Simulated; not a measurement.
# Surface bands of Li(110), 23 layers

Wanted: the surface levels of Li(110), 23 layers, and its levels against the vacuum.

Method: plane-wave DFT, PBE, built-in PAW.

### Step 1. The starting structure

The cell holds 23 atoms: 23 Li. Its edges and angles: a = 3.022 Å, b = 3.022 Å, c = 72.292 Å, α = 90.0°, β = 90.0°, γ = 70.5°. Vacuum lies along c.

### Step 2. Relaxing the slab

The structure is relaxed first, because levels and dipoles at a surface follow the positions of the outer atoms.

File input.yaml:

```yaml
crystal:
  lattice:
    - [2.4678026663, -1.745, 0.0]
    - [2.4678026663, 1.745, 0.0]
    - [0.0, 0.0, 72.2916586595]
  atoms:
    - { symbol: Li, position: [0.0, 0.0, 0.124495691] }
    - { symbol: Li, position: [0.5, 0.5, 0.1586324464] }
    - { symbol: Li, position: [0.0, 0.0, 0.1927692017] }
    - { symbol: Li, position: [0.5, 0.5, 0.2269059571] }
    - { symbol: Li, position: [0.0, 0.0, 0.2610427125] }
    - { symbol: Li, position: [0.5, 0.5, 0.2951794678] }
    - { symbol: Li, position: [0.0, 0.0, 0.3293162232] }
    - { symbol: Li, position: [0.5, 0.5, 0.3634529786] }
    - { symbol: Li, position: [0.0, 0.0, 0.3975897339] }
    - { symbol: Li, position: [0.5, 0.5, 0.4317264893] }
    - { symbol: Li, position: [0.0, 0.0, 0.4658632446] }
    - { symbol: Li, position: [0.5, 0.5, 0.5] }
    - { symbol: Li, position: [0.0, 0.0, 0.5341367554] }
    - { symbol: Li, position: [0.5, 0.5, 0.5682735107] }
    - { symbol: Li, position: [0.0, 0.0, 0.6024102661] }
    - { symbol: Li, position: [0.5, 0.5, 0.6365470214] }
    - { symbol: Li, position: [0.0, 0.0, 0.6706837768] }
    - { symbol: Li, position: [0.5, 0.5, 0.7048205322] }
    - { symbol: Li, position: [0.0, 0.0, 0.7389572875] }
    - { symbol: Li, position: [0.5, 0.5, 0.7730940429] }
    - { symbol: Li, position: [0.0, 0.0, 0.8072307983] }
    - { symbol: Li, position: [0.5, 0.5, 0.8413675536] }
    - { symbol: Li, position: [0.0, 0.0, 0.875504309] }
kpoints:
  mp_grid: { grid: [14, 14, 1] }
hamiltonian:
  xc: pbe
scf:
  occupations: { method: fermi_dirac, width: 0.1 }
  convergence: { dr2_threshold: 1.0e-08 }
efield:
  axis: 3
  dipole_correction: true
  ramp_position: 0.97
  ramp_width: 0.06
relax:
  f_tol: 0.01
  max_steps: 60
  constraints:
    - { sites: [3, 4, 5, 6, 7, 8, 9, 10, 11, 12, 13, 14, 15, 16, 17, 18, 19] }
output:
  write_potential: true
  write_density: true
  volumetric_format: npy
```

Command:

```bash
$ dft run input.yaml --threads 2 --pin off --max-ram 3072MiB --backend cpu --events-out ev --progress --plain --runs-dir out
```

Numbers of over 12 decimals in the logs are rounded to 6 here.

The program printed:

```text
Engine: dft, aarch64-unknown-linux-gnu
Pseudopotentials: kind: paw
Pseudopotential: Li, paw, valence charge 3, recommended cutoff 420 eV (normal), Li.paw
Functional definition: PBE
  parameter kappa = 0.804
  parameter beta = 0.066725
  exchange = pbe_x(kappa = kappa, mu = beta*pi^2/3)
  correlation = pbe_c(beta = beta)
Crystal: 23 atoms, lattice volume = 622.621 Å³
Basis set: ecut = 420 eV, 11985 PW (Γ), exchange–correlation on 48×48×972 points (8 copies of the dense FFT grid, shifted against one another)
Bands: 58, of which v1, the nominal top of the filled ones, is band 35 counted from 1 (34 counted from 0)
Symmetry: 4 space group operations
k-points: 57 of 196
Non-local potential: Li, projectors of the file, l = 0: 3, l = 1: 2, l = 2: 1
PAW form: soft (Blöchl's): semilocal exchange-correlation on the pseudo side does not see the compensation charge
PAW one-centre angular grid: Li, 110 points (default); XC on 64 Gauss nodes
Initial density: superposition of atomic densities (neutral atoms: chi_scale 0, normalization atom), corrected by the library's trained network
Initial wavefunctions: pseudopotential atomic-orbital guess
Functional: x = pbe(κ = 0.804, μ = 0.219515), c = pbe(β = 0.066725)
SCF iter   1: F=—  HF=-4707.410548 eV  |F-HF|=—  |Δ(HF+E_count)|=         —  Δρ=6.20e-4  dr2=8.23e-1  ethr=1.77e-3  p=0.000 e·Å  D=1.97e-13 V/Å  ΔV_dip=-0.00 eV  dr2_dipole=4.77e-7  V_vac-E_F(+/−)=3.26/3.26 eV  ⟨swp⟩=13.7  Hψ=21978  notcnv=0  defer=129
efield: sawtooth ramp at fractional position 0.9700 (set: `efield.ramp_position`, or a place that a band, a saddle search or an elastic batch's reference lends), width 0.0600; the density the first Hamiltonian is built on has a dipole p = 0.000 e·Å; the dipole correction subtracts the counter field D = 1.97e-13 V/Å, which shifts the + side's vacuum level by -0.00 eV against the − side's; the planar-averaged density in the ramp window peaks in size at 4.8e-5 e/Å³
preconditioner: auto → LDOS  [metal: Δε(μ)=0.002 eV  Ē_g=3.884 eV  σ=0.100 eV  W_gap=0.00  n_scr=42 (ndim 8)  ℏωp=7.1 eV  f_vac=0.191  D(μ)=11.53/eV (n_scr^D=42)  β→1.0]
SCF iter   2: F=—  HF=-4707.408266 eV  |F-HF|=—  |Δ(HF+E_count)|=   2.28e-3  Δρ=2.57e-4  dr2=1.66e-2  ethr=1.19e-3  p=-0.000 e·Å  D=-2.34e-6 V/Å  ΔV_dip=0.00 eV  dr2_dipole=2.07e-6  V_vac-E_F(+/−)=3.26/3.26 eV  ⟨swp⟩=2.1  Hψ=4186  notcnv=0  defer=101
SCF iter   3: F=—  HF=-4707.407834 eV  |F-HF|=—  |Δ(HF+E_count)|=   4.33e-4  Δρ=4.82e-5  dr2=6.79e-5  ethr=2.41e-5  p=0.000 e·Å  D=5.26e-8 V/Å  ΔV_dip=-0.00 eV  dr2_dipole=1.84e-8  V_vac-E_F(+/−)=3.26/3.26 eV  ⟨swp⟩=1.4  Hψ=3230  notcnv=0  defer=104
SCF iter   4: F=—  HF=-4707.407890 eV  |F-HF|=—  |Δ(HF+E_count)|=   5.67e-5  Δρ=9.97e-6  dr2=1.56e-6  ethr=9.85e-8  p=0.000 e·Å  D=2.71e-7 V/Å  ΔV_dip=-0.00 eV  dr2_dipole=1.09e-11  V_vac-E_F(+/−)=3.26/3.26 eV  ⟨swp⟩=2.1  Hψ=3893  notcnv=0  defer=105
SCF iter   5: F=—  HF=-4707.407912 eV  |F-HF|=—  |Δ(HF+E_count)|=   2.16e-5  Δρ=2.06e-6  dr2=1.08e-7  ethr=2.26e-9  p=0.000 e·Å  D=4.80e-8 V/Å  ΔV_dip=-0.00 eV  dr2_dipole=1.37e-11  V_vac-E_F(+/−)=3.26/3.26 eV  ⟨swp⟩=2.0  Hψ=4082  notcnv=0  defer=105
SCF iter   6: F=—  HF=-4707.407912 eV  |F-HF|=—  |Δ(HF+E_count)|=   5.12e-8  Δρ=5.46e-7  dr2=1.58e-8  ethr=1.45e-11  p=0.000 e·Å  D=3.60e-8 V/Å  ΔV_dip=-0.00 eV  dr2_dipole=4.97e-12  V_vac-E_F(+/−)=3.26/3.26 eV  ⟨swp⟩=7.6  Hψ=14891  notcnv=0
SCF iter   7: F=-4707.407912 eV  HF=-4707.407912 eV  |F-HF|=8.56e-10  |Δ(HF+E_count)|=   2.55e-9  Δρ=1.50e-7  dr2=1.39e-9  ethr=1.45e-11  p=0.000 e·Å  D=3.57e-9 V/Å  ΔV_dip=-0.00 eV  dr2_dipole=1.91e-13  V_vac-E_F(+/−)=3.26/3.26 eV  ⟨swp⟩=6.9  Hψ=12736  notcnv=0
SCF 1 converged in 7 iterations: F = -4707.407912 eV  dr2 = 1.39e-9
  greatest PAW one-centre occupation: 1.000 electrons in one spin orbital (limit 2), on the Li atom at site 0 (counted from 0), in its partial waves of l = 0
relax step   1: F+E_penalty+E_count = -4707.40791196 eV  Δ(F+E_penalty+E_count) = +0.000e0 eV  max|allowed force component| = 1.030e-1 eV/Å  Δτ_max = 0.0000 Å  (7 SCF iters, accepted)
Initial density: handed on by an earlier stage of this run
Initial wavefunctions: those handed on with the density
iter 1 solved again at ethr=9.87e-4 eV; its pass at ethr=3.10e-3 eV (dr2=6.81e-1 eV) is discarded
SCF iter   1: F=—  HF=-4707.454953 eV  |F-HF|=—  |Δ(HF+E_count)|=         —  Δρ=1.63e-3  dr2=8.63e-1  ethr=9.87e-4  p=0.000 e·Å  D=3.57e-9 V/Å  ΔV_dip=-0.00 eV  dr2_dipole=6.62e-9  V_vac-E_F(+/−)=3.28/3.28 eV  ⟨swp⟩=1.1  Hψ=11399  notcnv=0  defer=186
efield: sawtooth ramp at fractional position 0.9700 (set: `efield.ramp_position`, or a place that a band, a saddle search or an elastic batch's reference lends), width 0.0600; the density the first Hamiltonian is built on has a dipole p = 0.000 e·Å; the dipole correction subtracts the counter field D = 3.57e-9 V/Å, which shifts the + side's vacuum level by -0.00 eV against the − side's; the planar-averaged density in the ramp window peaks in size at 5.3e-6 e/Å³
preconditioner: auto → LDOS  [metal: Δε(μ)=0.004 eV  Ē_g=3.903 eV  σ=0.100 eV  W_gap=0.01  n_scr=42 (ndim 8)  ℏωp=7.1 eV  f_vac=0.197  D(μ)=11.30/eV (n_scr^D=40)  β→1.0]
SCF iter   2: F=—  HF=-4707.426395 eV  |F-HF|=—  |Δ(HF+E_count)|=   2.86e-2  Δρ=5.82e-4  dr2=1.22e-2  ethr=9.87e-4  p=-0.000 e·Å  D=-5.80e-7 V/Å  ΔV_dip=0.00 eV  dr2_dipole=4.96e-9  V_vac-E_F(+/−)=3.12/3.12 eV  ⟨swp⟩=1.8  Hψ=3427  notcnv=0  defer=186
SCF iter   3: F=—  HF=-4707.428434 eV  |F-HF|=—  |Δ(HF+E_count)|=   2.04e-3  Δρ=1.06e-4  dr2=1.48e-3  ethr=1.77e-5  p=0.000 e·Å  D=4.50e-7 V/Å  ΔV_dip=-0.00 eV  dr2_dipole=1.21e-8  V_vac-E_F(+/−)=3.19/3.19 eV  ⟨swp⟩=1.6  Hψ=3456  notcnv=0  defer=186
SCF iter   4: F=—  HF=-4707.428474 eV  |F-HF|=—  |Δ(HF+E_count)|=   3.99e-5  Δρ=2.60e-5  dr2=2.44e-5  ethr=2.14e-6  p=0.000 e·Å  D=3.30e-7 V/Å  ΔV_dip=-0.00 eV  dr2_dipole=8.09e-12  V_vac-E_F(+/−)=3.20/3.20 eV  ⟨swp⟩=1.1  Hψ=3161  notcnv=0  defer=181
SCF iter   5: F=—  HF=-4707.428537 eV  |F-HF|=—  |Δ(HF+E_count)|=   6.28e-5  Δρ=6.38e-6  dr2=3.11e-6  ethr=3.53e-8  p=0.000 e·Å  D=1.93e-7 V/Å  ΔV_dip=-0.00 eV  dr2_dipole=2.40e-12  V_vac-E_F(+/−)=3.21/3.21 eV  ⟨swp⟩=1.9  Hψ=3772  notcnv=0  defer=181
SCF iter   6: F=—  HF=-4707.428556 eV  |F-HF|=—  |Δ(HF+E_count)|=   1.89e-5  Δρ=2.17e-6  dr2=1.55e-7  ethr=4.50e-9  p=0.000 e·Å  D=1.66e-8 V/Å  ΔV_dip=-0.00 eV  dr2_dipole=1.42e-11  V_vac-E_F(+/−)=3.21/3.21 eV  ⟨swp⟩=1.6  Hψ=3440  notcnv=0  defer=182
[...]
eigensolver tolerance schedule: the retry pair's looser diagonalisation over-reported the residual by 0.71 of it (diagonalisation noise at 0.20 of the residual, at the tolerance the schedule requests for it); recorded, not acted on — ethr = c·dr2/N_el stays at c = 1.0e-1
preconditioner: auto → LDOS  [metal: Δε(μ)=0.005 eV  Ē_g=3.900 eV  σ=0.100 eV  W_gap=0.01  n_scr=42 (ndim 8)  ℏωp=7.1 eV  f_vac=0.200  D(μ)=11.35/eV (n_scr^D=40)  β→1.0]
SCF iter   2: F=—  HF=-4707.430412 eV  |F-HF|=—  |Δ(HF+E_count)|=   8.30e-3  Δρ=2.53e-4  dr2=2.28e-3  ethr=3.47e-4  p=-0.000 e·Å  D=-1.99e-7 V/Å  ΔV_dip=0.00 eV  dr2_dipole=8.66e-10  V_vac-E_F(+/−)=3.14/3.14 eV  ⟨swp⟩=1.4  Hψ=3236  notcnv=0  defer=181
SCF iter   3: F=—  HF=-4707.430629 eV  |F-HF|=—  |Δ(HF+E_count)|=   2.17e-4  Δρ=6.09e-5  dr2=1.79e-4  ethr=3.31e-6  p=0.000 e·Å  D=1.63e-7 V/Å  ΔV_dip=-0.00 eV  dr2_dipole=8.42e-11  V_vac-E_F(+/−)=3.19/3.19 eV  ⟨swp⟩=1.4  Hψ=3419  notcnv=0  defer=181
SCF iter   4: F=—  HF=-4707.430646 eV  |F-HF|=—  |Δ(HF+E_count)|=   1.65e-5  Δρ=1.74e-5  dr2=1.16e-5  ethr=2.60e-7  p=0.000 e·Å  D=1.64e-7 V/Å  ΔV_dip=-0.00 eV  dr2_dipole=1.36e-15  V_vac-E_F(+/−)=3.20/3.20 eV  ⟨swp⟩=1.3  Hψ=3173  notcnv=0  defer=181
SCF iter   5: F=—  HF=-4707.430669 eV  |F-HF|=—  |Δ(HF+E_count)|=   2.35e-5  Δρ=4.12e-6  dr2=5.90e-7  ethr=1.68e-8  p=0.000 e·Å  D=8.80e-8 V/Å  ΔV_dip=-0.00 eV  dr2_dipole=9.97e-14  V_vac-E_F(+/−)=3.21/3.21 eV  ⟨swp⟩=1.9  Hψ=3787  notcnv=0  defer=181
SCF iter   6: F=—  HF=-4707.430689 eV  |F-HF|=—  |Δ(HF+E_count)|=   1.94e-5  Δρ=8.68e-7  dr2=6.01e-8  ethr=8.55e-10  p=0.000 e·Å  D=2.13e-8 V/Å  ΔV_dip=-0.00 eV  dr2_dipole=1.30e-13  V_vac-E_F(+/−)=3.21/3.21 eV  ⟨swp⟩=1.9  Hψ=3879  notcnv=0  defer=181
SCF iter   7: F=-4707.430689 eV  HF=-4707.430689 eV  |F-HF|=2.81e-10  |Δ(HF+E_count)|=   1.37e-8  Δρ=1.59e-7  dr2=3.98e-10  ethr=1.45e-11  p=0.000 e·Å  D=5.82e-9 V/Å  ΔV_dip=-0.00 eV  dr2_dipole=3.64e-12  V_vac-E_F(+/−)=3.21/3.21 eV  ⟨swp⟩=7.5  Hψ=14733  notcnv=0
SCF 3 converged in 7 iterations: F = -4707.430689 eV  dr2 = 3.98e-10
relax step   3: F+E_penalty+E_count = -4707.43068886 eV  Δ(F+E_penalty+E_count) = -2.133e-3 eV  max|allowed force component| = 4.988e-3 eV/Å  Δτ_max = 0.0979 Å  (7 SCF iters, accepted)
NSCF: frozen V_eff on 57 k-points
the search or the solves at the SCF's close seem to have found levels that the self-consistency loop had missed (the run counts 2). By its estimate they hold under 1e-12 electrons; where the run keeps them, the occupations were computed again with them
WARN: The output density's exchange-correlation potential varies sharply where the density is thin. Do not read a vacuum level from v_tot or v_xc, or from such a field of the output density. On a cell that repeats whose density bears no net charge and no dipole along the vacuum's axis use v_es (v_loc + v_h of the components); under efield.dipole_correction with no amplitude use v_es + v_field, which holds any externa [...]
SCF converged after 7 iterations
Free energy (F): -4707.430689 eV
Harris-Foulkes:  -4707.430689 eV  (|F-HF|=2.81e-10)
Internal energy: -4707.056119 eV  (E = F + TS)
E sigma→0 (E₀):  -4707.243404 eV
Entropy (-TS):   -0.374570 eV (-16.286 meV/atom)
Fermi energy:    0.022458 eV
Dipole field:    D = -0.000001 V/Å  (p = -0.000005 e·Å, saw-weighted, corrected)
Work function:   Φ+ = 3.2122 eV   Φ− = 3.2122 eV
Levels:          The Fermi level and band energies are counted from a zero that moves with the ramp; work functions are not
--- Per-component energies (eV) ---
  E_band       = -2172.804548
  E_kinetic    = 484.369482
  E_local      = -31837.870162  (includes V_loc(G=0)·N_el)
  E_nonlocal   = -765.021734
  E_hartree    = 15265.897890
  E_xc         = -229.605100
  E_vxc        = -295.491938  (∫ρ·V_xc dr)
  E_paw        = -483.125238  (= ΣΔE_a)
  E_vpaw       = -290.587419  (= ΣTr[D̂ρ^β])
  E_aug_tail   = 0.000318  (compensation charges beyond the density's cutoff)
  E_efield     = 0.000000  (sawtooth field / dipole correction)
  E_vefield    = 0.000000  (∫n·V_field dr)
  E_ewald      = 12858.298424
  E_smearing   = -0.374570  (= −TS)
  E_closure    = -0.000000  (closes the sum)
  Σ components = -4707.430689   (vs F -4707.430689, Δ=0.00e0)
--- Forces (eV/Å), atoms counted from 1 ---
  atom   1  Li     0.00000000     0.00000000    -0.00310235
  atom   2  Li     0.00000000     0.00000000     0.00498846
  atom   3  Li     0.00000000     0.00000000     0.00031562
  atom   4  Li     0.00000000     0.00000000     0.03071735
  atom   5  Li     0.00000000     0.00000000     0.00313332
  atom   6  Li     0.00000000     0.00000000    -0.00104922
  atom   7  Li     0.00000000     0.00000000     0.00175929
  atom   8  Li     0.00000000     0.00000000    -0.00074333
  atom   9  Li     0.00000000     0.00000000     0.00061568
  atom  10  Li     0.00000000     0.00000000    -0.00057165
  atom  11  Li     0.00000000     0.00000000     0.00002414
  atom  12  Li     0.00000000     0.00000000     0.00000001
  atom  13  Li     0.00000000     0.00000000    -0.00002411
  atom  14  Li     0.00000000     0.00000000     0.00057166
  atom  15  Li     0.00000000     0.00000000    -0.00061564
  atom  16  Li     0.00000000     0.00000000     0.00074331
  atom  17  Li     0.00000000     0.00000000    -0.00175938
  atom  18  Li     0.00000000     0.00000000     0.00104921
  atom  19  Li     0.00000000     0.00000000    -0.00313329
  atom  20  Li     0.00000000     0.00000000    -0.03071714
  atom  21  Li     0.00000000     0.00000000    -0.00031591
  atom  22  Li     0.00000000     0.00000000    -0.00498789
  atom  23  Li     0.00000000     0.00000000     0.00310191
  max |Σ_I F_I| component: 5.60e-8 eV/Å
--- Band table (eV; the first three rows and the last of 57) ---
  k-point 0: bands = [... 31 lower, -2.8315, -2.6711, -2.4925, -2.2972, -2.0860, -1.8597, -1.6204, -1.3689, ... 19 higher]
  k-point 1: bands = [... 31 lower, -2.7601, -2.5996, -2.4207, -2.2252, -2.0135, -1.7867, -1.5468, -1.2944, ... 19 higher]
  k-point 2: bands = [... 31 lower, -2.5464, -2.3856, -2.2063, -2.0100, -1.7974, -1.5694, -1.3278, -1.0732, ... 19 higher]
  k-point 56: bands = [... 31 lower, 1.0916, 1.2959, 1.5245, 1.7761, 2.0490, 2.3403, 2.6474, 2.9716, ... 19 higher]
--- Relaxed structure (3 steps of the walk, 3 accepted, 0 SCFs on fresh bases) ---
  F+E_penalty+E_count = -4707.43068886 eV   max|allowed force component| = 4.988e-3 eV/Å
  atoms:
    - { symbol: Li, position: [0.0, 0.0, 0.128534] }
    - { symbol: Li, position: [0.5, 0.5, 0.160364] }
    - { symbol: Li, position: [0.0, 0.0, 0.193504] }
    - { symbol: Li, position: [0.5, 0.5, 0.226906] }
    - { symbol: Li, position: [0.0, 0.0, 0.261043] }
    - { symbol: Li, position: [0.5, 0.5, 0.295179] }
    - { symbol: Li, position: [0.0, 0.0, 0.329316] }
    - { symbol: Li, position: [0.5, 0.5, 0.3634529786] }
    - { symbol: Li, position: [0.0, 0.0, 0.3975897339] }
    - { symbol: Li, position: [0.5, 0.5, 0.431726] }
    - { symbol: Li, position: [0.0, 0.0, 0.4658632446] }
    - { symbol: Li, position: [0.5, 0.5, 0.500000] }
    - { symbol: Li, position: [0.0, 0.0, 0.5341367554] }
    - { symbol: Li, position: [0.5, 0.5, 0.5682735107] }
    - { symbol: Li, position: [0.0, 0.0, 0.602410] }
    - { symbol: Li, position: [0.5, 0.5, 0.636547] }
    - { symbol: Li, position: [0.0, 0.0, 0.6706837768] }
    - { symbol: Li, position: [0.5, 0.5, 0.704821] }
    - { symbol: Li, position: [0.0, 0.0, 0.738957] }
    - { symbol: Li, position: [0.5, 0.5, 0.773094] }
    - { symbol: Li, position: [0.0, 0.0, 0.806496] }
    - { symbol: Li, position: [0.5, 0.5, 0.839636] }
    - { symbol: Li, position: [0.0, 0.0, 0.871466] }
```

It took 12 min on 2 threads of Arm Neoverse N1, shared host; peak memory 1.7 GiB; 21 min of CPU time.

Step by step:

| step | energy less that of the first step (eV) | largest force component (eV/Å) |
| --- | --- | --- |
| 1 | 0.0000 | 0.1030 |
| 2 | -0.0206 | 0.0176 |
| 3 | -0.0228 | 0.0050 |

Forces are held to the 4 operations that the run works with; a distortion that breaks them can't arise in this run.

The atoms that moved most (Å):

| atom | dx | dy | dz | length |
| --- | --- | --- | --- | --- |
| Li1 | 0.000 | 0.000 | 0.292 | 0.292 |
| Li23 | 0.000 | 0.000 | -0.292 | 0.292 |
| Li22 | 0.000 | 0.000 | -0.125 | 0.125 |
| Li2 | 0.000 | 0.000 | 0.125 | 0.125 |
| Li3 | 0.000 | 0.000 | 0.053 | 0.053 |
| Li21 | 0.000 | 0.000 | -0.053 | 0.053 |

Numbers from this step:

```yaml
energy_at_zero_smearing: -4707.2434 eV
work_function_upper_face: 3.212 eV
```

The relaxation took 3 steps and lowered the energy by 0.023 eV; the largest force on the free atoms ends at 0.0050 eV/Å.

The work function of the upper face is 3.21 eV.

(Part 1 of 2 ends here.)

[Logs are printed without paths, hosts, clocks, repeated set-up lines and the standing remarks that a program may print on its own settings, such as how far it seeks lower states.]

[Hosts, paths, dates, database ids (printed as entryN), source tags and the programs' standing remarks are cut or masked in the printed files.]

[Maps of the electrostatic potential energy from the program leave out the sawtooth potential of an applied field or a dipole correction, so their vacuum need not be flat; planar profiles and work functions include it.]
